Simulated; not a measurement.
# linear Cu chain: how converged is the conductance?, part 2 of 4

Aim: which of lead length, box width, cutoff and smearing moves the conductance, and what does each cost?

DFT PBE, plane waves, PAW; relaxation of a chain's period (the session's first sound run).

So far. Step 2 (The relaxed wire): The cell's length comes to 2.303 Å with no moment.

## Step 3: The open system, lattice sites 14, setting base run

This step: DFT PBE, plane waves, PAW; transmission of a junction in a chain.

System of this step: linear Cu chain, one bond stretched by 0.9 Å. The cell holds 14 atoms: 14 Cu. Its edges and angles: a = 7.500 Å, b = 7.500 Å, c = 33.135 Å, α = 90.0°, β = 90.0°, γ = 90.0°. Vacuum lies along a and b. The structure's axis is c.

The base run has 14 atoms, a box of 7.5 Å, 420 eV and a smearing of 0.05 eV. The cell is read as a scatterer between two semi-infinite leads, named by two sites one period apart, and the states in its potential are matched to the leads' at each energy.

Input file input.yaml:

```yaml
crystal:
  lattice:
    - [7.5, 0.0, 0.0]
    - [0.0, 7.5, 0.0]
    - [0.0, 0.0, 33.1354851477]
  atoms:
    - { symbol: Cu, position: [0.5, 0.5, 0.0] }
    - { symbol: Cu, position: [0.5, 0.5, 0.069488485] }
    - { symbol: Cu, position: [0.5, 0.5, 0.138976969] }
    - { symbol: Cu, position: [0.5, 0.5, 0.208465454] }
    - { symbol: Cu, position: [0.5, 0.5, 0.277953939] }
    - { symbol: Cu, position: [0.5, 0.5, 0.347442424] }
    - { symbol: Cu, position: [0.5, 0.5, 0.416930908] }
    - { symbol: Cu, position: [0.5, 0.5, 0.513580607] }
    - { symbol: Cu, position: [0.5, 0.5, 0.583069092] }
    - { symbol: Cu, position: [0.5, 0.5, 0.652557576] }
    - { symbol: Cu, position: [0.5, 0.5, 0.722046061] }
    - { symbol: Cu, position: [0.5, 0.5, 0.791534546] }
    - { symbol: Cu, position: [0.5, 0.5, 0.861023031] }
    - { symbol: Cu, position: [0.5, 0.5, 0.930511515] }
kpoints:
  mp_grid: { grid: [1, 1, 4] }
scf:
  occupations: { method: fermi_dirac, width: 0.05 }
hamiltonian:
  xc: pbe
output:
  transmission:
    e_range: [-2, 2]
    de: 0.035
    kmesh: [1, 1]
    reduced_basis: true
    leads: [[13, 0]]
  write_potential: true
  write_density: true
  volumetric_format: npy
```

Started as:

```
> dft run input.yaml --threads 4 --pin off --max-ram 8192MiB --backend cpu --events-out ev --progress --plain --runs-dir out
```

Numbers of over 12 decimals in the logs are rounded to 6 here.

The log of the run:

```text
[...]
Crystal: 14 atoms, lattice volume = 1863.871 Å³
Basis set: ecut = 420 eV, 36471 PW (Γ)
Bands: 160, of which v1, the nominal top of the filled ones, is band 133 counted from 1 (132 counted from 0)
Symmetry: 16 space group operations
[...]
k-points: 3 of 4
[...]
SCF iter   1: F=—  HF=-92724.024172 eV  |F-HF|=—  |Δ(HF+E_count)|=         —  Δρ=2.10e-3  dr2=2.33e-1  ethr=1.77e-3  ⟨swp⟩=7.3  Hψ=2046  notcnv=0  defer=8
[...]
SCF iter  17: F=-92724.057516 eV  HF=-92724.057516 eV  |F-HF|=2.73e-8  |Δ(HF+E_count)|=   9.21e-9  Δρ=1.53e-6  dr2=5.05e-8  ethr=3.76e-11  ⟨swp⟩=12.7  Hψ=1847  notcnv=0
SCF 1 converged in 17 iterations: F = -92724.057516 eV  dr2 = 5.05e-8
[...]
transmission: 41 of 246 steps passed
transmission: 82 of 246 steps passed
[...]
transmission: 246 of 246 steps passed
WARN: The output density's exchange-correlation potential varies sharply where the density is thin. Do not read a vacuum level from v_tot or v_xc, or from such a field of the output density. On a cell that repeats whose density bears no net charge and no dipole along the vacuum's axis use v_es (v_loc + v_h of the components); under efield.dipole_correction with no amplitude use v_es + v_field, which holds any externa [...]
SCF converged after 17 iterations
Free energy (F): -92724.057516 eV
[...]
Internal energy: -92723.841479 eV  (E = F + TS)
E sigma→0 (E₀):  -92723.949497 eV
Entropy (-TS):   -0.216037 eV (-15.431 meV/atom)
Fermi energy:    -3.308552 eV
[...]
--- Band table (eV) ---
  k-point 0: bands = [... 129 lower, -3.4731, -3.4531, -3.3976, -3.3976, -3.1630, -3.0295, -2.0106, -1.8403, ... 23 higher]
  k-point 1: bands = [... 129 lower, -3.4559, -3.4559, -3.4024, -3.4024, -3.3011, -2.8549, -2.2626, -1.5640, ... 23 higher]
  k-point 2: bands = [... 129 lower, -3.4402, -3.4402, -3.4161, -3.4099, -3.4099, -2.6589, -2.4904, -1.2602, ... 23 higher]
--- Transmission ---
  basis      : 497 plane waves across, 41 finite elements along
  points     : 1, standing for a mesh of 1 x 1
  filling    : by the input's occupations and mesh, since the crystals that have channels conduct as metals do. If one of these is a semiconductor, that mesh has misplaced its level
  energies   : 115 from -2.000000 to 1.990000 eV about the Fermi level, 0.035000 eV apart; the leads are filled to 0.000000 eV, and channels, transmission and decay are at -0.005000 eV
  crystal 0  : Cu1, at the sites [13, 0], period 2.3025 Å, over 32.24 Å; its Hamiltonian steps by up to 4.3 meV
    offset         : up to 0.0000 Å between an atom of the period and one for which it stands
    filled         : 42.5 meV over the level at which it is neutral
    channels       : 1.000000e0 a spin
    conductance    : 1.5162e14 S/m² at 300 K; may be off by some 0.0 % by where its bands' edges are placed, 30.7 % from the distance to neutral
  junction   : crystal 0 to crystal 0, -0.45 to 30.38 Å
    transmission   : 7.794176e-1 a spin
    error estimate : 3.650230e-5 a spin from the reduction of the transverse basis, at the most 2.649434e-3 at -0.145000 eV
    conductance    : 1.1102e14 S/m² at 300 K (1.0721e14 on every other energy)
    error estimate : 3.4 % from the energy spacing and 0.0 % from band edges of the leads and from resonances (wavevectors taken as independent; lower de), 0.0 % from the reduction of the transverse basis, 1.1 % from the steps of its leads' Hamiltonians or their offsets (lay more layers), 11.0 % from the distance to neutral
    resistance     : 2.4119e-3 Ω µm² beyond half of each lead's own
```

Elapsed: 52 s, on 4 threads of Arm Neoverse V2, shared host; peak memory 3.9 GiB; 3.2 min of CPU time.

This step gave:

| Quantity | Value |
| --- | --- |
| energy at zero smearing | -92723.9495 eV |
| transmission at the energy nearest the Fermi level, one spin | 0.7794 |
| channels at the energy nearest the Fermi level, one spin | 1 |
| step of the lead's Hamiltonian | 4.3 meV |
| conductance of the lead as this run defines it | 1.101 G₀ |
| conductance of the junction | 0.8060 G₀ |

The transmission, one spin by energy, zero at the Fermi level:

```tsv
energy (eV)	transmission, one spin
-2.00	0.242
-1.90	0.269
-1.79	0.296
-1.69	0.322
-1.58	0.348
-1.48	0.376
-1.37	0.410
-1.23	0.473
-1.12	0.526
-1.02	0.605
-0.92	0.690
-0.81	0.796
-0.70	0.932
-0.60	1.19
-0.49	1.14
-0.39	1.25
-0.28	1.43
-0.18	1.86
-0.14	1.87
-0.07	0.766
-0.01	0.779
0.07	0.787
0.17	0.794
0.28	0.797
0.38	0.800
0.48	0.803
0.59	0.807
0.69	0.812
0.80	0.818
0.91	0.824
1.01	0.832
1.11	0.840
1.22	0.848
1.36	0.859
1.47	0.867
1.57	0.876
1.68	0.884
1.78	0.893
1.89	0.901
1.99	0.909
```

The open channels of the lead, one spin by energy, zero at the Fermi level:

energy (eV), open channels of the lead, one spin and a bar from the least value:
```
   -2.000       1.00 
   -1.895       1.00 
   -1.790       1.00 
   -1.685       3.00 ############
   -1.615       3.00 ############
   -1.510       3.00 ############
   -1.405       3.00 ############
   -1.300       3.00 ############
   -1.195       3.00 ############
   -1.090       3.00 ############
   -0.985       4.00 ##################
   -0.915       4.00 ##################
   -0.810       6.00 ##############################
   -0.705       6.00 ##############################
   -0.600       6.00 ##############################
   -0.495       6.00 ##############################
   -0.390       4.00 ##################
   -0.285       4.00 ##################
   -0.215       4.00 ##################
   -0.110       3.00 ############
   -0.005       1.00 
    0.100       1.00 
    0.205       1.00 
    0.310       1.00 
    0.415       1.00 
    0.485       1.00 
    0.590       1.00 
    0.695       1.00 
    0.800       1.00 
    0.905       1.00 
    1.010       1.00 
    1.115       1.00 
    1.185       1.00 
    1.290       1.00 
    1.395       1.00 
    1.500       1.00 
    1.605       1.00 
    1.710       1.00 
    1.815       1.00 
    1.885       1.00
```

By hand: the program gives 1.1102 × 10^14 S/m² over the cell's cross-section of 56.25 Å² = 5.625 × 10^-19 m², so one cell conducts 6.245 × 10^-5 S. Divided by G0 = 2e²/h = 7.748 × 10^-5 S this is 0.806 G0, a resistance of 16.0 kΩ.

The conductance is 0.806 G₀, with 1 channel a spin open in the lead. The lead alone conducts 1.10 G₀, not 1, since a band edge lies within the thermal window. The lead's Hamiltonian steps by 4.3 meV, which the program lets pass, though it counts in the error estimate. The largest term of the program's error estimate is 11 %.

## Step 4: The open system, lattice sites 8, k-mesh 1×1×7

System of this step: linear Cu chain, one bond stretched by 0.9 Å. The cell holds 8 atoms: 8 Cu. Its edges and angles: a = 7.500 Å, b = 7.500 Å, c = 19.320 Å, α = 90.0°, β = 90.0°, γ = 90.0°. Vacuum lies along a and b. The structure's axis is c.

From the base run, the number of lead atoms is changed: the potential has to level off between the scatterer and its image for the ends to act as leads. Against the base run, the mesh along the wire has 7 points against 4.

Input file input.yaml:

```yaml
crystal:
  lattice:
    - [7.5, 0.0, 0.0]
    - [0.0, 7.5, 0.0]
    - [0.0, 0.0, 19.3202772272]
  atoms:
    - { symbol: Cu, position: [0.5, 0.5, 0.0] }
    - { symbol: Cu, position: [0.5, 0.5, 0.119177102] }
    - { symbol: Cu, position: [0.5, 0.5, 0.238354204] }
    - { symbol: Cu, position: [0.5, 0.5, 0.357531307] }
    - { symbol: Cu, position: [0.5, 0.5, 0.523291591] }
    - { symbol: Cu, position: [0.5, 0.5, 0.642468693] }
    - { symbol: Cu, position: [0.5, 0.5, 0.761645796] }
    - { symbol: Cu, position: [0.5, 0.5, 0.880822898] }
kpoints:
  mp_grid: { grid: [1, 1, 7] }
scf:
  occupations: { method: fermi_dirac, width: 0.05 }
hamiltonian:
  xc: pbe
output:
  transmission:
    e_range: [-2, 2]
    de: 0.035
    kmesh: [1, 1]
    reduced_basis: true
    leads: [[7, 0]]
  write_potential: true
  write_density: true
  volumetric_format: npy
```

The log of the run:

```text
[...]
Crystal: 8 atoms, lattice volume = 1086.766 Å³
Basis set: ecut = 420 eV, 21233 PW (Γ)
Bands: 92, of which v1, the nominal top of the filled ones, is band 76 counted from 1 (75 counted from 0)
Symmetry: 16 space group operations
[...]
k-points: 4 of 7
[...]
SCF iter   1: F=—  HF=-52984.903382 eV  |F-HF|=—  |Δ(HF+E_count)|=         —  Δρ=2.45e-3  dr2=1.32e-1  ethr=1.77e-3  ⟨swp⟩=8.0  Hψ=1607  notcnv=0
[...]
SCF iter  14: F=-52984.918483 eV  HF=-52984.918483 eV  |F-HF|=2.88e-8  |Δ(HF+E_count)|=   1.80e-9  Δρ=2.31e-6  dr2=5.63e-8  ethr=6.58e-11  ⟨swp⟩=10.2  Hψ=1252  notcnv=0
SCF 1 converged in 14 iterations: F = -52984.918483 eV  dr2 = 5.63e-8
[...]
transmission: 24 of 144 steps passed
transmission: 48 of 144 steps passed
[...]
transmission: 144 of 144 steps passed
[...]
SCF converged after 14 iterations
Free energy (F): -52984.918483 eV
[...]
Internal energy: -52984.798270 eV  (E = F + TS)
E sigma→0 (E₀):  -52984.858377 eV
Entropy (-TS):   -0.120213 eV (-15.027 meV/atom)
Fermi energy:    -3.314462 eV
[...]
--- Band table (eV) ---
  k-point 0: bands = [... 72 lower, -3.5657, -3.4655, -3.4164, -3.4164, -3.3906, -1.7725, -1.4982, -0.1333, ... 12 higher]
  k-point 1: bands = [... 72 lower, -3.5761, -3.4700, -3.4208, -3.4208, -3.2980, -2.0004, -1.2511, -0.1237, ... 12 higher]
  k-point 2: bands = [... 72 lower, -3.5578, -3.4774, -3.4328, -3.4328, -3.1249, -2.2999, -0.8922, -0.0971, ... 12 higher]
  k-point 3: bands = [... 72 lower, -3.5336, -3.4850, -3.4462, -3.4462, -2.9352, -2.5544, -0.5215, -0.1372, ... 12 higher]
--- Transmission ---
  basis      : 497 plane waves across, 24 finite elements along
  points     : 1, standing for a mesh of 1 x 1
[...]
filled         : 54.7 meV over the level at which it is neutral
    channels       : 1.000000e0 a spin
[...]
junction   : crystal 0 to crystal 0, -0.45 to 16.56 Å
    transmission   : 7.732100e-1 a spin
[...]
conductance    : 1.0987e14 S/m² at 300 K (1.1002e14 on every other energy)
[...]
resistance     : 2.3029e-3 Ω µm² beyond half of each lead's own
```

Elapsed: 28 s, on 4 threads; peak memory 1.9 GiB.

The run finished; it serves as a test, and its numbers are not taken as the result.

## Step 5: Transmission, lattice sites 10, k-mesh 1×1×6

System of this step: linear Cu chain, one bond stretched by 0.9 Å. The cell holds 10 atoms: 10 Cu. Its edges and angles: a = 7.500 Å, b = 7.500 Å, c = 23.925 Å, α = 90.0°, β = 90.0°, γ = 90.0°. Vacuum lies along a and b. The structure's axis is c.

From the base run, the number of lead atoms is changed: the potential has to level off between the scatterer and its image for the ends to act as leads. Against the base run, the mesh along the wire has 6 points against 4.

Input file input.yaml:

```yaml
crystal:
  lattice:
    - [7.5, 0.0, 0.0]
    - [0.0, 7.5, 0.0]
    - [0.0, 0.0, 23.9253465341]
  atoms:
    - { symbol: Cu, position: [0.5, 0.5, 0.0] }
    - { symbol: Cu, position: [0.5, 0.5, 0.096238299] }
    - { symbol: Cu, position: [0.5, 0.5, 0.192476598] }
    - { symbol: Cu, position: [0.5, 0.5, 0.288714897] }
    - { symbol: Cu, position: [0.5, 0.5, 0.384953196] }
    - { symbol: Cu, position: [0.5, 0.5, 0.518808505] }
    - { symbol: Cu, position: [0.5, 0.5, 0.615046804] }
    - { symbol: Cu, position: [0.5, 0.5, 0.711285103] }
    - { symbol: Cu, position: [0.5, 0.5, 0.807523402] }
    - { symbol: Cu, position: [0.5, 0.5, 0.903761701] }
kpoints:
  mp_grid: { grid: [1, 1, 6] }
scf:
  occupations: { method: fermi_dirac, width: 0.05 }
hamiltonian:
  xc: pbe
output:
  transmission:
    e_range: [-2, 2]
    de: 0.035
    kmesh: [1, 1]
    reduced_basis: true
    leads: [[9, 0]]
  write_potential: true
  write_density: true
  volumetric_format: npy
```

The log of the run:

```text
[...]
Crystal: 10 atoms, lattice volume = 1345.801 Å³
Basis set: ecut = 420 eV, 26399 PW (Γ)
Bands: 114, of which v1, the nominal top of the filled ones, is band 95 counted from 1 (94 counted from 0)
Symmetry: 16 space group operations
[...]
k-points: 4 of 6
[...]
basis      : 497 plane waves across, 30 finite elements along
  points     : 1, standing for a mesh of 1 x 1
[...]
filled         : 50.8 meV over the level at which it is neutral
    channels       : 1.000000e0 a spin
[...]
junction   : crystal 0 to crystal 0, -0.45 to 21.17 Å
    transmission   : 7.721568e-1 a spin
[...]
conductance    : 1.1014e14 S/m² at 300 K (1.1104e14 on every other energy)
[...]
resistance     : 2.3183e-3 Ω µm² beyond half of each lead's own
[key lines of the parts left out:]
SCF converged after 15 iterations
Free energy (F): -66231.297432 eV
Fermi energy:    -3.312825 eV
```

The job ended after 35 s (4 threads; peak memory 2.7 GiB).

The two runs compared:

```tsv
quantity	unsound run	this run	difference
transmission at the energy nearest the Fermi level, one spin	0.77321	0.77216	0.00105
step of the lead's Hamiltonian (meV)	8.3	3.9	4.4
conductance of the lead as this run defines it (G₀)	1.0679	1.0739	-0.00595
conductance of the junction (G₀)	0.79764	0.79960	-0.00196
```

One result that differs is the step of the lead's Hamiltonian, 8.3 meV against 3.9 meV.

Transmission, one spin against energy, zero at the Fermi level:

energy (eV), transmission, one spin and a bar from the least value:
```
   -2.000       0.24 
   -1.790       0.30 #
   -1.615       0.35 ##
   -1.405       0.41 ####
   -1.195       0.49 #####
   -0.985       0.64 #########
   -0.810       0.76 ###########
   -0.600       1.18 ####################
   -0.390       1.28 ######################
   -0.215       1.63 ##############################
   -0.005       0.77 ###########
    0.205       0.79 ############
    0.415       0.80 ############
    0.590       0.81 ############
    0.800       0.82 ############
    1.010       0.83 #############
    1.185       0.85 #############
    1.395       0.86 #############
    1.605       0.88 ##############
    1.815       0.90 ##############
```

The conductance is 0.800 G₀, with 1 channel a spin open in the lead. The conductance lies -0.8 % from that of the first transmission run. The lead's Hamiltonian steps by 3.9 meV, which the program lets pass, though it counts in the error estimate. The largest term of the program's error estimate is 17 %.

## Step 6: Transmission between the leads, lattice sites 22, k-mesh 1×1×3

System of this step: linear Cu chain, one bond stretched by 0.9 Å. The cell holds 22 atoms: 22 Cu. Its edges and angles: a = 7.500 Å, b = 7.500 Å, c = 51.556 Å, α = 90.0°, β = 90.0°, γ = 90.0°. Vacuum lies along a and b. The structure's axis is c.

From the base run, the number of lead atoms is changed: the potential has to level off between the scatterer and its image for the ends to act as leads. Against the base run, the mesh along the wire has 3 points against 4.

Input file input.yaml:

```yaml
crystal:
  lattice:
    - [7.5, 0.0, 0.0]
    - [0.0, 7.5, 0.0]
    - [0.0, 0.0, 51.5557623749]
  atoms:
    - { symbol: Cu, position: [0.5, 0.5, 0.0] }
    - { symbol: Cu, position: [0.5, 0.5, 0.044661053] }
    - { symbol: Cu, position: [0.5, 0.5, 0.089322107] }
    - { symbol: Cu, position: [0.5, 0.5, 0.13398316] }
    - { symbol: Cu, position: [0.5, 0.5, 0.178644213] }
    - { symbol: Cu, position: [0.5, 0.5, 0.223305267] }
    - { symbol: Cu, position: [0.5, 0.5, 0.26796632] }
    - { symbol: Cu, position: [0.5, 0.5, 0.312627373] }
    - { symbol: Cu, position: [0.5, 0.5, 0.357288427] }
    - { symbol: Cu, position: [0.5, 0.5, 0.40194948] }
    - { symbol: Cu, position: [0.5, 0.5, 0.446610533] }
    - { symbol: Cu, position: [0.5, 0.5, 0.508728413] }
    - { symbol: Cu, position: [0.5, 0.5, 0.553389467] }
    - { symbol: Cu, position: [0.5, 0.5, 0.59805052] }
    - { symbol: Cu, position: [0.5, 0.5, 0.642711573] }
    - { symbol: Cu, position: [0.5, 0.5, 0.687372627] }
    - { symbol: Cu, position: [0.5, 0.5, 0.73203368] }
    - { symbol: Cu, position: [0.5, 0.5, 0.776694733] }
    - { symbol: Cu, position: [0.5, 0.5, 0.821355787] }
    - { symbol: Cu, position: [0.5, 0.5, 0.86601684] }
    - { symbol: Cu, position: [0.5, 0.5, 0.910677893] }
    - { symbol: Cu, position: [0.5, 0.5, 0.955338947] }
kpoints:
  mp_grid: { grid: [1, 1, 3] }
scf:
  occupations: { method: fermi_dirac, width: 0.05 }
hamiltonian:
  xc: pbe
output:
  transmission:
    e_range: [-2, 2]
    de: 0.035
    kmesh: [1, 1]
    reduced_basis: true
    leads: [[21, 0]]
  write_potential: true
  write_density: true
  volumetric_format: npy
```

The log of the run:

```text
[...]
Crystal: 22 atoms, lattice volume = 2900.012 Å³
Basis set: ecut = 420 eV, 56677 PW (Γ)
Bands: 251, of which v1, the nominal top of the filled ones, is band 209 counted from 1 (208 counted from 0)
Symmetry: 16 space group operations
[...]
k-points: 2 of 3
[...]
basis      : 497 plane waves across, 64 finite elements along
  points     : 1, standing for a mesh of 1 x 1
[...]
filled         : 43.4 meV over the level at which it is neutral
    channels       : 1.000000e0 a spin
[...]
junction   : crystal 0 to crystal 0, -0.45 to 48.80 Å
    transmission   : 8.068783e-1 a spin
[...]
conductance    : 1.1463e14 S/m² at 300 K (1.0876e14 on every other energy)
[...]
resistance     : 2.1086e-3 Ω µm² beyond half of each lead's own
[key lines of the parts left out:]
SCF converged after 18 iterations
Free energy (F): -145709.578415 eV
Fermi energy:    -3.297981 eV
```

It took 1.7 min on 4 threads; peak memory 6.1 GiB.

The conductance is 0.832 G₀, with 1 channel a spin open in the lead. The conductance lies +3.3 % from that of the first transmission run. The lead's Hamiltonian steps by 3.3 meV, which the program lets pass, though it counts in the error estimate. The largest term of the program's error estimate is 11 %.

(Part 2 of 4 ends here.)

[Logs are printed without paths, hosts, clocks, repeated set-up lines and the standing remarks that a program may print on its own settings, such as how far it seeks lower states.]

[Hosts, paths, dates, database ids (printed as entryN), source tags and the programs' standing remarks are cut or masked in the printed files.]
